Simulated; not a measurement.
**Changing one interface of NiSi2/Si/NiSi2**

The clean NiSi2/Si/NiSi2 junction against two with a changed interface. Both electrodes are NiSi2 fluorite(111) turned by 180 degrees (type B); the barrier is Si diamond(111) (whole bilayers). In the first transport cell, after relaxation, the nearest pair of electrode and barrier is Si–Si at 2.37 Å, along the normal, at the lower face and Si–Si at 2.37 Å, along the normal, at the upper one. Added layers are forced onto the same net, whatever their own spacing. All share a net of side 3.854 Å, which strains the lower electrode by +0.4 % and the barrier by -0.4 %, against typed lattice constants near PBE's. The first steps treat the bulk electrodes alone.

Method: PBE DFT, plane waves, PAW files, in the first sound run; inputs show where later runs differ.

Most raw output is cut from this account.

**1. The starting structure**

It takes space group R-3m (No. 166, trigonal). Conventional cell: a = 3.854 Å, b = 3.854 Å, c = 9.380 Å, α = 90.00°, β = 90.00°, γ = 120.00°. Si has 4 Ni at 2.35 to 2.36 Å nearest. Ni has 8 Si at 2.35 to 2.36 Å nearest. Farther neighbours are not listed.

**2. Layer spacing of the electrode**

The electrode is held to the junction's net and relaxed along the normal; its spacing is used for the ideal lead layers.

The input, input.yaml:

```yaml
crystal:
  lattice:
    - [3.854, 0.0, 0.0]
    - [-1.927, 3.3376619062, 0.0]
    - [0.0, 0.0, 9.3803275766]
  atoms:
    - { symbol: Si, position: [0.0, 0.0, 0.0] }
    - { symbol: Ni, position: [0.6666666667, 0.3333333333, 0.0833333333] }
    - { symbol: Si, position: [0.3333333333, 0.6666666667, 0.1666666667] }
    - { symbol: Si, position: [0.6666666667, 0.3333333333, 0.3333333333] }
    - { symbol: Ni, position: [0.3333333333, 0.6666666667, 0.4166666667] }
    - { symbol: Si, position: [0.0, 0.0, 0.5] }
    - { symbol: Si, position: [0.3333333333, 0.6666666667, 0.6666666667] }
    - { symbol: Ni, position: [0.0, 0.0, 0.75] }
    - { symbol: Si, position: [0.6666666667, 0.3333333333, 0.8333333333] }
kpoints:
  mp_grid: { grid: [12, 12, 3] }
scf:
  occupations: { method: fermi_dirac, width: 0.1 }
  max_iter: 150
hamiltonian:
  xc: pbe
relax:
  f_tol: 0.01
  max_steps: 40
  cell: { fix: [a, b, angles] }
```

The run is started by

```sh
> dft run input.yaml --threads 8 --pin off --max-ram 24576MiB --backend cpu --events-out ev --progress --plain --runs-dir out
```

It took 9.1 s on 8 threads of Arm Neoverse V2, shared host; peak memory 0.71 GiB; 60 s of CPU time.

This run has no spin polarisation, although Ni can carry a moment.

Relaxation path:

```
step  energy less that of the first step (eV)  largest force component (eV/Å)  pressure (GPa)  volume (Å³)
   1                                   0.0000                          0.0166            0.47       120.66
   2                                  -0.0057                          0.0101           -0.22       121.23
   3                                  -0.0072                          0.0026           -0.80       121.73
  4*                                  -0.0075                          0.0026           -0.80       121.73
```

Relaxation steps marked * repeat the geometry before them on a plane-wave basis chosen anew for their cell, so energy and pressure can jump there.

The run keeps the 36 symmetry operations that it works with, so distortions that break them were not tested.

```
conventional cell, symmetrised  before  after  change
                         a (Å)   3.854  3.854  +0.0 %
                         b (Å)   3.854  3.854  +0.0 %
                         c (Å)   9.380  9.464  +0.9 %
              volume (Å³/atom)   13.41  13.53  +0.9 %
```

This step gave:

```
free energy  : -21337.2462 eV
Fermi energy : 12.77 eV
pressure     : -0.7989 GPa
```

The relaxation ends with a largest force component of 0.0026 eV/Å.

**3. Relaxation, 14 atoms**

System of this step: NiSi2/Si/NiSi2. The cell holds 14 atoms: 12 Si and 2 Ni. Its edges and angles: a = 3.854 Å, b = 3.854 Å, c = 33.917 Å, α = 90.0°, β = 90.0°, γ = 120.0°. Vacuum lies along c.

The starting distances are typed guesses, too rough for a quantity that is exponential in distance. A short slab in vacuum serves: only the barrier and the layers next to it are taken over, and later cells can add or drop layers in the barrier's middle. The dipole correction removes the field that unlike faces would set up across the vacuum.

The input, input.yaml:

```yaml
crystal:
  lattice:
    - [3.854, 0.0, 0.0]
    - [-1.927, 3.3376619062, 0.0]
    - [0.0, 0.0, 33.9171319914]
  atoms:
    - { symbol: Si, position: [0.66666667, 0.33333333, 0.2358689998] }
    - { symbol: Si, position: [0.0, 0.0, 0.2819633432] }
    - { symbol: Ni, position: [0.66666667, 0.33333333, 0.3050105149] }
    - { symbol: Si, position: [0.33333333, 0.66666667, 0.3280576866] }
    - { symbol: Si, position: [0.33333333, 0.66666667, 0.3949855154] }
    - { symbol: Si, position: [0.66666667, 0.33333333, 0.4183220675] }
    - { symbol: Si, position: [0.66666667, 0.33333333, 0.4883317239] }
    - { symbol: Si, position: [0.0, 0.0, 0.5116682761] }
    - { symbol: Si, position: [0.0, 0.0, 0.5816779325] }
    - { symbol: Si, position: [0.33333333, 0.66666667, 0.6050144846] }
    - { symbol: Si, position: [0.33333333, 0.66666667, 0.6719423134] }
    - { symbol: Ni, position: [0.0, 0.0, 0.6949894851] }
    - { symbol: Si, position: [0.66666667, 0.33333333, 0.7180366568] }
    - { symbol: Si, position: [0.0, 0.0, 0.7641310002] }
kpoints:
  mp_grid: { grid: [8, 8, 1] }
scf:
  occupations: { method: fermi_dirac, width: 0.1 }
  max_iter: 150
hamiltonian:
  xc: pbe
efield:
  axis: 3
  dipole_correction: true
relax:
  f_tol: 0.04
  max_steps: 60
output:
  forces: true
```

It took 10 s on 8 threads; peak memory 1.2 GiB; 66 s of CPU time.

Step by step:

```
step  energy less that of the first step (eV)  largest force component (eV/Å)
   1                                   0.0000                          0.8621
   2                                  -0.1238                          0.3530
   3                                  -0.1512                          0.0357
   4                                  -0.1512                          0.0363
```

The run keeps the 6 symmetry operations that it works with, so distortions that break them were not tested.

The atoms that moved most (Å):

```
atom     dx     dy      dz  length
 Ni3  0.000  0.000  -0.203   0.203
Ni12  0.000  0.000   0.203   0.203
 Si2  0.000  0.000  -0.174   0.174
Si13  0.000  0.000   0.174   0.174
 Si1  0.000  0.000  -0.158   0.158
Si14  0.000  0.000   0.158   0.158
 Si4  0.000  0.000  -0.101   0.101
Si11  0.000  0.000   0.101   0.101
```

Numbers from this step:

```
free energy               : -19307.5300 eV
Fermi energy              : 2.132 eV
work function, upper face : 5.370 eV
work function, lower face : 5.370 eV
dipole moment             : 6.21e-7 e·Å
dipole field              : 2.57e-7 V/Å
```

The largest force component on a free atom ends at 0.036 eV/Å. The work functions of the outer faces are 5.37 and 5.37 eV.

**4. The open system: T(E), inserted clean, atomic planes in the barrier 6**

This step: PBE DFT, plane waves, PAW files; ballistic transmission by layer matching between semi-infinite leads.

System of this step: NiSi2/Si/NiSi2. The cell holds 56 atoms: 40 Si and 16 Ni. Its edges and angles: a = 3.854 Å, b = 3.854 Å, c = 76.517 Å, α = 90.0°, β = 90.0°, γ = 120.0°. Regions: left electrode, 25 atoms (17 Si and 8 Ni); barrier, 6 atoms (6 Si); right electrode, 25 atoms (17 Si and 8 Ni). Vacuum lies along c.

The relaxed core is set between ideal electrode layers (this cell holds 6 atomic planes between the electrodes; where that differs from the relaxed slab, whole periods were copied in or cut out without a new relaxation), which the solver continues as semi-infinite leads. A wide energy window on a coarse mesh (12×12) shows where the Fermi level lies against the barrier's bands; the projected density of states shows how far the metals' states reach in.

The input, input.yaml:

```yaml
crystal:
  lattice:
    - [3.854, 0.0, 0.0]
    - [-1.927, 3.3376619062, 0.0]
    - [0.0, 0.0, 76.5171512243]
  atoms:
    - { symbol: Si, position: [0.0, 0.0, 0.0914827576] }
    - { symbol: Si, position: [0.33333333, 0.66666667, 0.1119476879] }
    - { symbol: Ni, position: [0.0, 0.0, 0.1223286877] }
    - { symbol: Si, position: [0.66666667, 0.33333333, 0.1327096875] }
    - { symbol: Si, position: [0.0, 0.0, 0.1531746178] }
    - { symbol: Ni, position: [0.66666667, 0.33333333, 0.1635556176] }
    - { symbol: Si, position: [0.33333333, 0.66666667, 0.1739366173] }
    - { symbol: Si, position: [0.66666667, 0.33333333, 0.1944015476] }
[... 44 atom lines left out ...]
    - { symbol: Si, position: [0.0, 0.0, 0.8672903125] }
    - { symbol: Ni, position: [0.66666667, 0.33333333, 0.8776713123] }
    - { symbol: Si, position: [0.33333333, 0.66666667, 0.8880523121] }
    - { symbol: Si, position: [0.66666667, 0.33333333, 0.9085172424] }
kpoints:
  mp_grid: { grid: [8, 8, 1] }
scf:
  occupations: { method: fermi_dirac, width: 0.1 }
  max_iter: 150
hamiltonian:
  xc: pbe
output:
  transmission:
    kmesh: [12, 12]
    e_range: [-3, 3]
    de: 0.1
    leads: [[10, 13], [42, 45]]
  dos: { projected: true, e_range: [-6, 5], de: 0.05 }
  write_potential: true
  write_density: true
  volumetric_format: npy
```

Run time: 3.2 min. Hardware: 8 threads; peak memory 11 GiB.

Numbers from this step:

* free energy: -118881.7822 eV
* Fermi energy: 8.516 eV
* level to which the leads are filled: 0 eV from the Fermi level
* transmission at the Fermi level (a spin, zone mean): 0.1062
* channels of the lower lead: 1.076
* channels of the upper lead: 1.076
* potential step in the lower lead: 10.2 meV
* potential step in the upper lead: 10.2 meV

One spin. Table of transmission, zone mean by energy, zero at the Fermi level:

```
energy (eV)  transmission, zone mean
      -3.00                    0.317
      -2.80                    0.578
      -2.70                    0.471
      -2.60                    0.613
      -2.50                    0.460
      -2.40                    0.551
      -2.20                    0.575
      -2.00                    0.580
      -1.90                    0.678
      -1.70                    0.483
      -1.50                    0.449
      -1.40                    0.277
      -1.20                    0.144
      -1.10                    0.224
      -0.90                    0.165
      -0.70                    0.129
      -0.60                   0.0768
      -0.40                   0.0556
      -0.20                   0.0908
      -0.10                   0.0977
       0.00                    0.106
       0.10                   0.0577
       0.20                    0.104
       0.40                   0.0531
       0.60                   0.0480
       0.70                   0.0534
       0.90                   0.0550
       1.10                    0.132
       1.20                    0.189
       1.40                    0.334
       1.50                    0.401
       1.70                    0.178
       1.90                    0.230
       2.00                    0.416
       2.20                    0.943
       2.40                    0.946
       2.50                    0.996
       2.70                     1.17
       2.80                     1.18
       3.00                     1.15
```

One spin. Table of open channels, zone mean, lower lead = upper lead by energy, zero at the Fermi level:

```
energy (eV)  open channels, zone mean, lower lead = upper lead
      -3.00                                               1.11
      -2.80                                               1.42
      -2.60                                               1.67
      -2.40                                               1.76
      -2.20                                               1.76
      -2.00                                               1.80
      -1.80                                               1.84
      -1.60                                               1.72
      -1.30                                               1.40
      -1.10                                               1.15
      -0.90                                               1.02
      -0.70                                              0.979
      -0.50                                              0.688
      -0.30                                              0.701
      -0.10                                               1.12
       0.00                                               1.08
       0.10                                               1.24
       0.30                                               1.41
       0.50                                               1.58
       0.70                                               1.67
       0.90                                               1.84
       1.10                                               2.05
       1.30                                               1.59
       1.60                                               1.03
       1.80                                              0.611
       2.00                                               1.24
       2.20                                               2.74
       2.40                                               2.93
       2.60                                               3.17
       2.80                                               3.25
       3.00                                               2.71
```

Transmission over k1 and k2. At 0.0000 eV from the Fermi level; zeros and values more than six decades under the largest are shown at that floor.

log10 of the mean of each cell; the least values stand at a floor. Values, 12 rows by 12 columns:
```
-3.4 -2.6 -2.3 -6.0 -6.0 -2.3 -2.6 -3.4 -5.2 -6.0 -6.0 -5.2
-6.0 -2.3 -1.6 -1.1 -3.8 -1.1 -1.6 -2.3 -6.0 -6.0 -6.0 -6.0
-6.0 -6.0 -1.1 -0.9 -0.9 -0.9 -0.9 -1.1 -6.0 -6.0 -6.0 -6.0
-6.0 -6.0 -3.8 -0.9 -0.5 -0.2 -0.5 -0.9 -3.8 -6.0 -6.0 -5.2
-3.4 -2.3 -1.1 -0.9 -0.2  0.0  0.0 -0.2 -0.9 -1.1 -2.3 -3.4
-3.7 -2.6 -1.6 -0.9 -0.5  0.0 -2.4  0.0 -0.5 -0.9 -1.6 -2.6
-3.4 -3.4 -2.3 -1.1 -0.9 -0.2  0.0  0.0 -0.2 -0.9 -1.1 -2.3
-6.0 -5.2 -6.0 -6.0 -3.8 -0.9 -0.5 -0.2 -0.5 -0.9 -3.8 -6.0
-6.0 -6.0 -6.0 -6.0 -6.0 -1.1 -0.9 -0.9 -0.9 -0.9 -1.1 -6.0
-6.0 -6.0 -6.0 -6.0 -6.0 -2.3 -1.6 -1.1 -3.8 -1.1 -1.6 -2.3
-3.4 -5.2 -6.0 -6.0 -5.2 -3.4 -2.6 -2.3 -6.0 -6.0 -2.3 -2.6
-3.7 -3.4 -6.0 -6.0 -6.0 -3.4 -3.7 -3.4 -6.0 -6.0 -6.0 -3.4
```
Columns: k1 (b1) from -0.5 to 0.417; rows upwards: k2 (b2) from -0.5 to 0.417.

Open channels of the lower lead over k1 and k2. At 0.0000 eV from the Fermi level.

Values, 12 rows by 12 columns:
```
1.00 1.00 1.00 0.00 0.00 1.00 1.00 1.00 1.00 0.00 0.00 1.00
0.00 1.00 1.00 2.00 1.00 2.00 1.00 1.00 0.00 0.00 0.00 0.00
0.00 0.00 2.00 3.00 2.00 2.00 3.00 2.00 0.00 0.00 0.00 0.00
0.00 0.00 1.00 2.00 3.00 1.00 3.00 2.00 1.00 0.00 0.00 1.00
1.00 1.00 2.00 2.00 1.00 2.00 2.00 1.00 2.00 2.00 1.00 1.00
1.00 1.00 1.00 3.00 3.00 2.00 2.00 2.00 3.00 3.00 1.00 1.00
1.00 1.00 1.00 2.00 2.00 1.00 2.00 2.00 1.00 2.00 2.00 1.00
0.00 1.00 0.00 0.00 1.00 2.00 3.00 1.00 3.00 2.00 1.00 0.00
0.00 0.00 0.00 0.00 0.00 2.00 3.00 2.00 2.00 3.00 2.00 0.00
0.00 0.00 0.00 0.00 0.00 1.00 1.00 2.00 1.00 2.00 1.00 1.00
1.00 1.00 0.00 0.00 1.00 1.00 1.00 1.00 0.00 0.00 1.00 1.00
1.00 1.00 0.00 0.00 0.00 1.00 1.00 1.00 0.00 0.00 0.00 1.00
```
Columns: k1 (b1) from -0.5 to 0.417; rows upwards: k2 (b2) from -0.5 to 0.417.

Projected DOS an atom over height of the atomic layer and energy from the Fermi level. Layers: Si Si Ni Si Si Ni Si Si Ni Si Si Ni Si Si Ni Si Si Ni Si Si Ni Si Si Ni Si Si Si Si Si Si Si Si Ni Si Si Ni Si Si Ni Si Si Ni Si Si Ni Si Si Ni Si Si Ni Si Si Ni Si Si; projections on atoms miss part of the total, and the computed bands can run out at the top of the range; a column is the mean of 4 neighbouring layers, the last of those left over.

Values in states/eV, 22 rows by 14 columns, each cell a mean:
```
0.11 0.08 0.07 0.09 0.08 0.08 0.11 0.11 0.08 0.08 0.09 0.07 0.08 0.11
0.30 0.26 0.24 0.28 0.27 0.26 0.32 0.32 0.26 0.27 0.28 0.24 0.26 0.30
0.37 0.36 0.31 0.34 0.34 0.30 0.46 0.46 0.30 0.34 0.34 0.31 0.36 0.37
0.42 0.42 0.31 0.39 0.40 0.38 0.57 0.57 0.38 0.40 0.39 0.31 0.42 0.42
0.45 0.46 0.38 0.42 0.45 0.39 0.56 0.56 0.39 0.45 0.42 0.38 0.46 0.45
0.41 0.46 0.49 0.54 0.50 0.37 0.58 0.58 0.37 0.50 0.54 0.49 0.46 0.41
0.50 0.31 0.24 0.25 0.22 0.26 0.41 0.41 0.26 0.22 0.25 0.24 0.31 0.50
0.47 0.37 0.33 0.37 0.43 0.36 0.26 0.26 0.36 0.43 0.37 0.33 0.37 0.47
0.35 0.41 0.41 0.45 0.42 0.33 0.15 0.15 0.33 0.42 0.45 0.41 0.41 0.35
0.36 0.32 0.32 0.31 0.31 0.23 0.11 0.11 0.23 0.31 0.31 0.32 0.32 0.36
0.28 0.18 0.24 0.22 0.21 0.23 0.17 0.17 0.23 0.21 0.22 0.24 0.18 0.28
0.29 0.19 0.19 0.19 0.21 0.43 0.36 0.36 0.43 0.21 0.19 0.19 0.19 0.29
0.63 0.39 0.32 0.31 0.31 0.55 0.46 0.46 0.55 0.31 0.31 0.32 0.39 0.63
0.79 0.48 0.57 0.50 0.50 0.93 0.61 0.61 0.93 0.50 0.50 0.57 0.48 0.79
0.67 0.59 0.89 0.63 0.60 1.64 0.58 0.58 1.64 0.60 0.63 0.89 0.59 0.67
0.95 0.81 1.31 0.76 0.78 1.90 0.59 0.59 1.90 0.78 0.76 1.31 0.81 0.95
1.44 1.56 2.92 1.57 1.56 1.83 0.60 0.60 1.83 1.56 1.57 2.92 1.56 1.44
0.78 0.73 1.16 0.75 0.75 1.01 0.57 0.57 1.01 0.75 0.75 1.16 0.73 0.78
0.73 0.70 0.96 0.71 0.73 1.02 0.36 0.36 1.02 0.73 0.71 0.96 0.70 0.73
0.68 1.09 1.36 1.06 1.06 0.90 0.24 0.24 0.90 1.06 1.06 1.36 1.09 0.68
0.35 0.55 0.62 0.56 0.55 0.37 0.18 0.18 0.37 0.55 0.56 0.62 0.55 0.35
0.28 0.34 0.33 0.36 0.33 0.26 0.24 0.24 0.26 0.33 0.36 0.33 0.34 0.28
```
Columns: height of the atomic layer (Å) from 8.77 to 67.8 (not evenly spaced); rows upwards: energy from the Fermi level (eV) from -6 to 5.

At the Fermi level the transmission is 0.11, as a zone mean for one spin on this coarse mesh. At the Fermi level the layers of this cell's barrier hold from 0.048 to 0.11 states an eV and atom. In the worse lead the potential repeats within 10 meV, which the program lets pass.

[end of part 1 of 3]

[Logs are printed without paths, hosts, clocks, repeated set-up lines and the standing remarks that a program may print on its own settings, such as how far it seeks lower states.]

[Hosts, paths, dates, database ids (printed as entryN), source tags and the programs' standing remarks are cut or masked in the printed files.]
